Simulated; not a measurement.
# Thickness series of a Hf/GaN/NbN junction, part 5 of 6

How fast does the current through Hf/GaN/NbN fall with each added layer? The lower electrode is Hf hcp(0001), the upper one NbN rock salt(111); the barrier is GaN zinc blende(111) (whole bilayers). In the first transport cell, after relaxation, the nearest pair of electrode and barrier is Hf–N at 2.48 Å, at a slant, at the lower face and N–Ga at 2.46 Å, at a slant, at the upper one. All share a net of side 3.209 Å, which strains the lower electrode by +0.3 %, the upper one by +2.7 % and the barrier by -0.3 %, against typed lattice constants near PBE's. The first steps treat the bulk electrodes alone.

PBE DFT, plane waves, PAW files (the session's first sound run).

So far, transmission at the Fermi level (a spin, zone mean): step 5 (the open system: T(E)) 0.0129; step 6 (conductance, atomic planes in the barrier 4, gap between the electrodes 6.76 Å) 0.0131; step 7 (conductance on a fine mesh, 32 atoms) 0.0119.

## (8) Conductance on a fine mesh, atomic planes in the barrier 8, gap between the electrodes 12.04 Å

Level of this step: PBE DFT, plane waves, PAW files; ballistic transmission by layer matching between semi-infinite leads.

System of this step: Hf/GaN/NbN. The cell holds 34 atoms: 11 Hf, 12 N, 4 Ga and 7 Nb. Its edges and angles: a = 3.209 Å, b = 3.209 Å, c = 68.555 Å, α = 90.0°, β = 90.0°, γ = 120.0°. Regions: left electrode, 11 atoms (11 Hf); barrier, 8 atoms (4 N and 4 Ga); right electrode, 15 atoms (8 N and 7 Nb). Vacuum lies along c.

Barrier layers are added or taken out in the middle, and the relaxed faces stay.

Input file input.yaml:

```yaml
crystal:
  lattice:
    - [3.209, 0.0, 0.0]
    - [-1.6045, 2.7790755207, 0.0]
    - [0.0, 0.0, 68.5551006635]
  atoms:
    - { symbol: Hf, position: [0.33333333, 0.66666667, 0.1021076467] }
    - { symbol: Hf, position: [0.0, 0.0, 0.1390757452] }
    - { symbol: Hf, position: [0.33333333, 0.66666667, 0.1760438436] }
    - { symbol: Hf, position: [0.0, 0.0, 0.213011942] }
    - { symbol: Hf, position: [0.33333333, 0.66666667, 0.2499800405] }
    - { symbol: Hf, position: [0.0, 0.0, 0.2869481389] }
    - { symbol: Hf, position: [0.33333333, 0.66666667, 0.3239162373] }
    - { symbol: Hf, position: [0.0, 0.0, 0.3608843357] }
    - { symbol: Hf, position: [0.33333333, 0.66666667, 0.3978524342] }
    - { symbol: Hf, position: [0.0, 0.0, 0.4348205326] }
    - { symbol: Hf, position: [0.33333333, 0.66666667, 0.4702821111] }
    - { symbol: "N", position: [0.66666667, 0.33333333, 0.4943675468] }
    - { symbol: Ga, position: [0.0, 0.0, 0.5062969048] }
    - { symbol: "N", position: [0.0, 0.0, 0.5342048621] }
    - { symbol: Ga, position: [0.33333333, 0.66666667, 0.5447599506] }
    - { symbol: "N", position: [0.33333333, 0.66666667, 0.5727186066] }
    - { symbol: Ga, position: [0.66666667, 0.33333333, 0.5832736952] }
    - { symbol: "N", position: [0.66666667, 0.33333333, 0.6112323511] }
    - { symbol: Ga, position: [0.0, 0.0, 0.6221730202] }
    - { symbol: "N", position: [0.33333333, 0.66666667, 0.6458454748] }
    - { symbol: Nb, position: [0.66666667, 0.33333333, 0.6628866348] }
    - { symbol: "N", position: [0.0, 0.0, 0.6809639978] }
    - { symbol: Nb, position: [0.33333333, 0.66666667, 0.6990413608] }
    - { symbol: "N", position: [0.66666667, 0.33333333, 0.7171187237] }
    - { symbol: Nb, position: [0.0, 0.0, 0.7351960867] }
    - { symbol: "N", position: [0.33333333, 0.66666667, 0.7532734496] }
    - { symbol: Nb, position: [0.66666667, 0.33333333, 0.7713508126] }
    - { symbol: "N", position: [0.0, 0.0, 0.7894281755] }
    - { symbol: Nb, position: [0.33333333, 0.66666667, 0.8075055385] }
    - { symbol: "N", position: [0.66666667, 0.33333333, 0.8255829014] }
    - { symbol: Nb, position: [0.0, 0.0, 0.8436602644] }
    - { symbol: "N", position: [0.33333333, 0.66666667, 0.8617376274] }
    - { symbol: Nb, position: [0.66666667, 0.33333333, 0.8798149903] }
    - { symbol: "N", position: [0.0, 0.0, 0.8978923533] }
kpoints:
  mp_grid: { grid: [12, 12, 1] }
scf:
  occupations: { method: fermi_dirac, width: 0.1 }
  max_iter: 150
hamiltonian:
  xc: pbe
output:
  transmission:
    kmesh: [30, 30]
    e_range: [-0.26, 0.27]
    de: 0.0375
    leads: [[4, 6], [26, 28]]
```

Launch:

```console
$ dft run input.yaml --threads 4 --pin off --max-ram 10240MiB --backend cpu --events-out ev --progress --plain --runs-dir out
```

Numbers of over 12 decimals in the logs are rounded to 6 here.

The log of the run:

```text
[...]
Crystal: 34 atoms, lattice volume = 611.378 Å³
Basis set: ecut = 420 eV, 12157 PW (Γ)
Bands: 294, of which v1, the nominal top of the filled ones, is band 245 counted from 1 (244 counted from 0)
Symmetry: 6 space group operations
[...]
k-points: 19 of 144 (time reversal used)
[...]
channels       : 6.733333e-1 a spin
[...]
slowest decay  : 0.0624 /Å at (0.4333, 0.1333)
[...]
filled         : 5.8 meV under the level at which it is neutral
    channels       : 1.842222e0 a spin
[...]
slowest decay  : 0.0032 /Å at (0.2333, 0.2000)
  junction   : crystal 0 to crystal 1, 19.10 to 52.77 Å
    transmission   : 1.164438e-2 a spin
[...]
resistance     : 9.9708e-2 Ω µm² beyond half of each lead's own
[key lines of the parts left out:]
SCF converged after 14 iterations
Free energy (F): -224555.521259 eV
Fermi energy:    13.807858 eV
```

The job ended after 9.7 min (4 threads of Arm Neoverse V1, shared host; peak memory 4.9 GiB).

One spin. The transmission, zone mean by energy, zero at the Fermi level:

| energy (eV) | transmission, zone mean |
| --- | --- |
| -0.260 | 0.00146 |
| -0.223 | 0.00146 |
| -0.185 | 0.00229 |
| -0.147 | 0.00355 |
| -0.110 | 0.00477 |
| -0.072 | 0.00611 |
| -0.035 | 0.00893 |
| 0.003 | 0.0116 |
| 0.040 | 0.0140 |
| 0.077 | 0.0166 |
| 0.115 | 0.0186 |
| 0.152 | 0.0214 |
| 0.190 | 0.0233 |
| 0.228 | 0.0306 |
| 0.265 | 0.0177 |

G = 9.9e12 S/m² (1/G = 0.101 Ω µm²), 0.97 times the step before of this kind, a change inside the error estimates. The largest error estimate is 78 %, from the leads' potential steps. In the worse lead the potential repeats within 88 meV, which the program flags as too much for a lead, so G carries that doubt.

## (9) Conductance on a fine mesh, atomic planes in the barrier 10, gap between the electrodes 14.68 Å

System of this step: Hf/GaN/NbN. The cell holds 36 atoms: 11 Hf, 13 N, 5 Ga and 7 Nb. Its edges and angles: a = 3.209 Å, b = 3.209 Å, c = 71.195 Å, α = 90.0°, β = 90.0°, γ = 120.0°. Regions: left electrode, 11 atoms (11 Hf); barrier, 10 atoms (5 N and 5 Ga); right electrode, 15 atoms (8 N and 7 Nb). Vacuum lies along c.

Barrier layers are added or taken out in the middle, and the relaxed faces stay.

Input file input.yaml:

```yaml
crystal:
  lattice:
    - [3.209, 0.0, 0.0]
    - [-1.6045, 2.7790755207, 0.0]
    - [0.0, 0.0, 71.1954142963]
  atoms:
    - { symbol: Hf, position: [0.33333333, 0.66666667, 0.0983209392] }
    - { symbol: Hf, position: [0.0, 0.0, 0.1339180592] }
    - { symbol: Hf, position: [0.33333333, 0.66666667, 0.1695151793] }
    - { symbol: Hf, position: [0.0, 0.0, 0.2051122993] }
    - { symbol: Hf, position: [0.33333333, 0.66666667, 0.2407094194] }
    - { symbol: Hf, position: [0.0, 0.0, 0.2763065394] }
    - { symbol: Hf, position: [0.33333333, 0.66666667, 0.3119036595] }
    - { symbol: Hf, position: [0.0, 0.0, 0.3475007795] }
    - { symbol: Hf, position: [0.33333333, 0.66666667, 0.3830978995] }
    - { symbol: Hf, position: [0.0, 0.0, 0.4186950196] }
    - { symbol: Hf, position: [0.33333333, 0.66666667, 0.4528414897] }
    - { symbol: "N", position: [0.66666667, 0.33333333, 0.4760337062] }
    - { symbol: Ga, position: [0.0, 0.0, 0.4875206587] }
    - { symbol: "N", position: [0.0, 0.0, 0.514393637] }
    - { symbol: Ga, position: [0.33333333, 0.66666667, 0.5245572854] }
    - { symbol: "N", position: [0.33333333, 0.66666667, 0.5514790821] }
    - { symbol: Ga, position: [0.66666667, 0.33333333, 0.5616427305] }
    - { symbol: "N", position: [0.66666667, 0.33333333, 0.5885645273] }
    - { symbol: Ga, position: [0.0, 0.0, 0.5987281757] }
    - { symbol: "N", position: [0.0, 0.0, 0.6256499725] }
    - { symbol: Ga, position: [0.33333333, 0.66666667, 0.6361849019] }
    - { symbol: "N", position: [0.66666667, 0.33333333, 0.658979453] }
    - { symbol: Nb, position: [0.0, 0.0, 0.6753886341] }
    - { symbol: "N", position: [0.33333333, 0.66666667, 0.69279559] }
    - { symbol: Nb, position: [0.66666667, 0.33333333, 0.7102025459] }
    - { symbol: "N", position: [0.0, 0.0, 0.7276095018] }
    - { symbol: Nb, position: [0.33333333, 0.66666667, 0.7450164577] }
    - { symbol: "N", position: [0.66666667, 0.33333333, 0.7624234136] }
    - { symbol: Nb, position: [0.0, 0.0, 0.7798303695] }
    - { symbol: "N", position: [0.33333333, 0.66666667, 0.7972373254] }
    - { symbol: Nb, position: [0.66666667, 0.33333333, 0.8146442813] }
    - { symbol: "N", position: [0.0, 0.0, 0.8320512372] }
    - { symbol: Nb, position: [0.33333333, 0.66666667, 0.8494581931] }
    - { symbol: "N", position: [0.66666667, 0.33333333, 0.866865149] }
    - { symbol: Nb, position: [0.0, 0.0, 0.8842721049] }
    - { symbol: "N", position: [0.33333333, 0.66666667, 0.9016790608] }
kpoints:
  mp_grid: { grid: [12, 12, 1] }
scf:
  occupations: { method: fermi_dirac, width: 0.1 }
  max_iter: 150
hamiltonian:
  xc: pbe
output:
  transmission:
    kmesh: [30, 30]
    e_range: [-0.26, 0.27]
    de: 0.0375
    leads: [[4, 6], [28, 30]]
```

The log of the run:

```text
[...]
Crystal: 36 atoms, lattice volume = 634.925 Å³
Basis set: ecut = 420 eV, 12609 PW (Γ)
Bands: 305, of which v1, the nominal top of the filled ones, is band 254 counted from 1 (253 counted from 0)
Symmetry: 6 space group operations
[...]
k-points: 19 of 144 (time reversal used)
[...]
channels       : 6.733333e-1 a spin
[...]
slowest decay  : 0.0624 /Å at (0.4333, 0.1333)
[...]
filled         : 6.0 meV under the level at which it is neutral
    channels       : 1.842222e0 a spin
[...]
slowest decay  : 0.0032 /Å at (0.2333, 0.2000)
  junction   : crystal 0 to crystal 1, 19.10 to 55.41 Å
    transmission   : 1.051379e-2 a spin
[...]
resistance     : 1.1674e-1 Ω µm² beyond half of each lead's own
[key lines of the parts left out:]
SCF converged after 15 iterations
Free energy (F): -228723.396376 eV
Fermi energy:    13.709619 eV
```

Run time: 11 min. Hardware: 4 threads; peak memory 5.2 GiB.

One spin. Transmission, zone mean against energy, zero at the Fermi level:

| energy (eV) | transmission, zone mean |
| --- | --- |
| -0.260 | 6.9e-4 |
| -0.223 | 7.0e-4 |
| -0.185 | 0.00113 |
| -0.147 | 0.00208 |
| -0.110 | 0.00317 |
| -0.072 | 0.00468 |
| -0.035 | 0.00794 |
| 0.003 | 0.0105 |
| 0.040 | 0.0115 |
| 0.077 | 0.0126 |
| 0.115 | 0.0129 |
| 0.152 | 0.0132 |
| 0.190 | 0.0139 |
| 0.228 | 0.0105 |
| 0.265 | 0.00747 |

G = 8.5e12 S/m² (1/G = 0.118 Ω µm²), 0.86 times the step before of this kind, a change inside the error estimates. The largest error estimate is 72 %, from the leads' potential steps. In the worse lead the potential repeats within 88 meV, which the program flags as too much for a lead, so G carries that doubt.

## (10) Conductance, atomic planes in the barrier 12, gap between the electrodes 17.32 Å

System of this step: Hf/GaN/NbN. The cell holds 38 atoms: 11 Hf, 14 N, 6 Ga and 7 Nb. Cell: a = 3.209 Å, b = 3.209 Å, c = 73.836 Å, α = 90.0°, β = 90.0°, γ = 120.0°. Regions: left electrode, 11 atoms (11 Hf); barrier, 12 atoms (6 N and 6 Ga); right electrode, 15 atoms (8 N and 7 Nb). Vacuum lies along c.

Barrier layers are added or taken out in the middle, and the relaxed faces stay.

Input file input.yaml:

```yaml
crystal:
  lattice:
    - [3.209, 0.0, 0.0]
    - [-1.6045, 2.7790755207, 0.0]
    - [0.0, 0.0, 73.8357279291]
  atoms:
    - { symbol: Hf, position: [0.33333333, 0.66666667, 0.0948050517] }
    - { symbol: Hf, position: [0.0, 0.0, 0.1291292438] }
    - { symbol: Hf, position: [0.33333333, 0.66666667, 0.1634534358] }
    - { symbol: Hf, position: [0.0, 0.0, 0.1977776279] }
    - { symbol: Hf, position: [0.33333333, 0.66666667, 0.23210182] }
    - { symbol: Hf, position: [0.0, 0.0, 0.2664260121] }
    - { symbol: Hf, position: [0.33333333, 0.66666667, 0.3007502042] }
    - { symbol: Hf, position: [0.0, 0.0, 0.3350743963] }
    - { symbol: Hf, position: [0.33333333, 0.66666667, 0.3693985884] }
    - { symbol: Hf, position: [0.0, 0.0, 0.4037227805] }
    - { symbol: Hf, position: [0.33333333, 0.66666667, 0.4366481969] }
    - { symbol: "N", position: [0.66666667, 0.33333333, 0.4590110761] }
    - { symbol: Ga, position: [0.0, 0.0, 0.4700872632] }
    - { symbol: "N", position: [0.0, 0.0, 0.4959992828] }
    - { symbol: Ga, position: [0.33333333, 0.66666667, 0.5057994862] }
    - { symbol: "N", position: [0.33333333, 0.66666667, 0.5317585785] }
    - { symbol: Ga, position: [0.66666667, 0.33333333, 0.541558782] }
    - { symbol: "N", position: [0.66666667, 0.33333333, 0.5675178743] }
    - { symbol: Ga, position: [0.0, 0.0, 0.5773180778] }
    - { symbol: "N", position: [0.0, 0.0, 0.6032771701] }
    - { symbol: Ga, position: [0.33333333, 0.66666667, 0.6130773735] }
    - { symbol: "N", position: [0.33333333, 0.66666667, 0.6390364658] }
    - { symbol: Ga, position: [0.66666667, 0.33333333, 0.6491946736] }
    - { symbol: "N", position: [0.0, 0.0, 0.6711741076] }
    - { symbol: Nb, position: [0.33333333, 0.66666667, 0.6869965079] }
    - { symbol: "N", position: [0.66666667, 0.33333333, 0.7037810033] }
    - { symbol: Nb, position: [0.0, 0.0, 0.7205654987] }
    - { symbol: "N", position: [0.33333333, 0.66666667, 0.7373499942] }
    - { symbol: Nb, position: [0.66666667, 0.33333333, 0.7541344896] }
    - { symbol: "N", position: [0.0, 0.0, 0.770918985] }
    - { symbol: Nb, position: [0.33333333, 0.66666667, 0.7877034804] }
    - { symbol: "N", position: [0.66666667, 0.33333333, 0.8044879758] }
    - { symbol: Nb, position: [0.0, 0.0, 0.8212724713] }
    - { symbol: "N", position: [0.33333333, 0.66666667, 0.8380569667] }
    - { symbol: Nb, position: [0.66666667, 0.33333333, 0.8548414621] }
    - { symbol: "N", position: [0.0, 0.0, 0.8716259575] }
    - { symbol: Nb, position: [0.33333333, 0.66666667, 0.8884104529] }
    - { symbol: "N", position: [0.66666667, 0.33333333, 0.9051949483] }
kpoints:
  mp_grid: { grid: [12, 12, 1] }
scf:
  occupations: { method: fermi_dirac, width: 0.1 }
  max_iter: 150
hamiltonian:
  xc: pbe
output:
  transmission:
    kmesh: [30, 30]
    e_range: [-0.26, 0.27]
    de: 0.0375
    leads: [[4, 6], [30, 32]]
```

The log of the run:

```text
[...]
Crystal: 38 atoms, lattice volume = 658.471 Å³
Basis set: ecut = 420 eV, 13063 PW (Γ)
Bands: 315, of which v1, the nominal top of the filled ones, is band 263 counted from 1 (262 counted from 0)
Symmetry: 6 space group operations
[...]
k-points: 19 of 144 (time reversal used)
[...]
channels       : 6.733333e-1 a spin
[...]
slowest decay  : 0.0624 /Å at (0.4333, 0.1333)
[...]
filled         : 6.2 meV under the level at which it is neutral
    channels       : 1.842222e0 a spin
[...]
slowest decay  : 0.0033 /Å at (0.2333, 0.2000)
  junction   : crystal 0 to crystal 1, 19.10 to 58.05 Å
    transmission   : 7.081387e-3 a spin
[...]
resistance     : 1.7267e-1 Ω µm² beyond half of each lead's own
[key lines of the parts left out:]
SCF converged after 18 iterations
Free energy (F): -232891.276564 eV
Fermi energy:    13.615110 eV
```

Elapsed: 11 min, on 4 threads; peak memory 5.6 GiB; 43 min of CPU time.

G = 5.8e12 S/m² (1/G = 0.174 Ω µm²), 0.68 times the step before of this kind, a change inside the error estimates. The largest error estimate is 72 %, from the leads' potential steps. In the worse lead the potential repeats within 88 meV, which the program flags as too much for a lead, so G carries that doubt.

## (11) The series together

Times are for 4 threads of Arm Neoverse V1, shared host. The series side by side:

| no. | gap between the electrodes (Å) | junction conductance (S/m²) | resistance-area product beyond the leads (Ω um²) | time | memory (GiB) |
| --- | --- | --- | --- | --- | --- |
| 1 | 6.76 | 1.10e13 | 0.09012 | 7.9 min | 4.4 |
| 2 | 9.4 | 1.02e13 | 0.09673 | 8.2 min | 4.6 |
| 3 | 12.04 | 9.91e12 | 0.09971 | 9.7 min | 4.9 |
| 4 | 14.68 | 8.48e12 | 0.1167 | 11 min | 5.2 |
| 5 | 17.32 | 5.75e12 | 0.1727 | 11 min | 5.6 |

The runs together. The transmission, zone mean by energy, zero at the Fermi level:

| energy (eV) | 6.76 | 9.4 | 12.04 | 14.68 | 17.32 |
| --- | --- | --- | --- | --- | --- |
| -0.260 | 0.00557 | 0.00301 | 0.00146 | 6.9e-4 | 3.0e-4 |
| -0.223 | 0.00599 | 0.00308 | 0.00146 | 7.0e-4 | 3.1e-4 |
| -0.185 | 0.00906 | 0.00508 | 0.00229 | 0.00113 | 5.4e-4 |
| -0.147 | 0.0125 | 0.00631 | 0.00355 | 0.00208 | 0.00116 |
| -0.110 | 0.0101 | 0.00706 | 0.00477 | 0.00317 | 0.00196 |
| -0.072 | 0.0105 | 0.00792 | 0.00611 | 0.00468 | 0.00373 |
| -0.035 | 0.0119 | 0.0100 | 0.00893 | 0.00794 | 0.00637 |
| 0.003 | 0.0131 | 0.0119 | 0.0116 | 0.0105 | 0.00708 |
| 0.040 | 0.0130 | 0.0135 | 0.0140 | 0.0115 | 0.00704 |
| 0.077 | 0.0140 | 0.0159 | 0.0166 | 0.0126 | 0.00720 |
| 0.115 | 0.0152 | 0.0176 | 0.0186 | 0.0129 | 0.00699 |
| 0.152 | 0.0158 | 0.0209 | 0.0214 | 0.0132 | 0.00656 |
| 0.190 | 0.0185 | 0.0235 | 0.0233 | 0.0139 | 0.00764 |
| 0.228 | 0.0197 | 0.0300 | 0.0306 | 0.0105 | 0.00489 |
| 0.265 | 0.0238 | 0.0323 | 0.0177 | 0.00747 | 0.00418 |

## (12) Decay with thickness

This step: Fit of the logarithm of the conductance against the barrier's thickness, from PBE DFT, plane waves, PAW files.

No new run: the logarithm is fitted against the thickness.

This step gave:

| Quantity | Value |
| --- | --- |
| decay constant of the conductance | 0.06 Å⁻¹ |
| r.m.s. misfit of ln G | 0.1 |

From the end points alone, β = ln(1.1e+13 / 5.75e+12) / 10.56 Å = 0.64 / 10.56 Å = 0.06 Å⁻¹. One end point carries an error estimate of 72 %; a factor of 1.7 on it would move β by 0.05 Å⁻¹.

## (13) A check of the settings, 32 atoms

This step: PBE DFT, plane waves, PAW files; ballistic transmission by layer matching between semi-infinite leads; changed: output.transmission.kpoints = null, output.transmission.kmesh = [8, 8, 1].

System of this step: Hf/GaN/NbN. The cell holds 32 atoms: 11 Hf, 11 N, 3 Ga and 7 Nb. Its edges and angles: a = 3.209 Å, b = 3.209 Å, c = 65.915 Å, α = 90.0°, β = 90.0°, γ = 120.0°. Regions: left electrode, 11 atoms (11 Hf); barrier, 6 atoms (3 N and 3 Ga); right electrode, 15 atoms (8 N and 7 Nb). Vacuum lies along c.

The setting was drawn as a possible misstep, on purpose. Where the input is shown as a difference, that is against the step before, not the twin.

Input file input.yaml:

```yaml
crystal:
  lattice:
    - [3.209, 0.0, 0.0]
    - [-1.6045, 2.7790755207, 0.0]
    - [0.0, 0.0, 65.9147870307]
  atoms:
    - { symbol: Hf, position: [0.33333333, 0.66666667, 0.1061977185] }
    - { symbol: Hf, position: [0.0, 0.0, 0.1446466285] }
    - { symbol: Hf, position: [0.33333333, 0.66666667, 0.1830955384] }
    - { symbol: Hf, position: [0.0, 0.0, 0.2215444483] }
    - { symbol: Hf, position: [0.33333333, 0.66666667, 0.2599933582] }
    - { symbol: Hf, position: [0.0, 0.0, 0.2984422682] }
    - { symbol: Hf, position: [0.33333333, 0.66666667, 0.3368911781] }
    - { symbol: Hf, position: [0.0, 0.0, 0.375340088] }
    - { symbol: Hf, position: [0.33333333, 0.66666667, 0.4137889979] }
    - { symbol: Hf, position: [0.0, 0.0, 0.4522379079] }
    - { symbol: Hf, position: [0.33333333, 0.66666667, 0.489119952] }
    - { symbol: "N", position: [0.66666667, 0.33333333, 0.5141701652] }
    - { symbol: Ga, position: [0.0, 0.0, 0.5265773711] }
    - { symbol: "N", position: [0.0, 0.0, 0.5556032227] }
    - { symbol: Ga, position: [0.33333333, 0.66666667, 0.5665811108] }
    - { symbol: "N", position: [0.33333333, 0.66666667, 0.5956596918] }
    - { symbol: Ga, position: [0.66666667, 0.33333333, 0.6070386054] }
    - { symbol: "N", position: [0.0, 0.0, 0.631659295] }
    - { symbol: Nb, position: [0.33333333, 0.66666667, 0.6493830637] }
    - { symbol: "N", position: [0.66666667, 0.33333333, 0.668184542] }
    - { symbol: Nb, position: [0.0, 0.0, 0.6869860203] }
    - { symbol: "N", position: [0.33333333, 0.66666667, 0.7057874986] }
    - { symbol: Nb, position: [0.66666667, 0.33333333, 0.7245889769] }
    - { symbol: "N", position: [0.0, 0.0, 0.7433904552] }
    - { symbol: Nb, position: [0.33333333, 0.66666667, 0.7621919335] }
    - { symbol: "N", position: [0.66666667, 0.33333333, 0.7809934117] }
    - { symbol: Nb, position: [0.0, 0.0, 0.79979489] }
    - { symbol: "N", position: [0.33333333, 0.66666667, 0.8185963683] }
    - { symbol: Nb, position: [0.66666667, 0.33333333, 0.8373978466] }
    - { symbol: "N", position: [0.0, 0.0, 0.8561993249] }
    - { symbol: Nb, position: [0.33333333, 0.66666667, 0.8750008032] }
    - { symbol: "N", position: [0.66666667, 0.33333333, 0.8938022815] }
kpoints:
  mp_grid: { grid: [12, 12, 1] }
scf:
  occupations: { method: fermi_dirac, width: 0.1 }
  max_iter: 150
hamiltonian:
  xc: pbe
output:
  transmission:
    kmesh: [8, 8, 1]
    e_range: [-2.5, 2.5]
    de: 0.1
    leads: [[4, 6], [24, 26]]
  dos: { projected: true, e_range: [-6, 5], de: 0.05 }
  write_potential: true
  write_density: true
  volumetric_format: npy
```

The log of the run:

```text
Error: YAML parse error: error: line 48 column 5: invalid length 3, expected a tuple of size 2
  --> <input>:48:5
   |
46 | output:
47 |   transmission:
48 |     kmesh: [8, 8, 1]
   |     ^ invalid length 3, expected a tuple of size 2
49 |     e_range: [-2.5, 2.5]
50 |     de: 0.1
   |
```

Wall time 0.02 s (4 threads); peak memory 0.022 GiB.

The program refused the input before any cycle.

The program's message: “Error: YAML parse error: error: line 48 column 5: invalid length 3, expected a tuple of size 2”

The change that led to it: output.transmission.kmesh = [8, 8, 1].

(Continued in part 6 of 6.)

[Logs are printed without paths, hosts, clocks, repeated set-up lines and the standing remarks that a program may print on its own settings, such as how far it seeks lower states.]

[Hosts, paths, dates, database ids (printed as entryN), source tags and the programs' standing remarks are cut or masked in the printed files.]
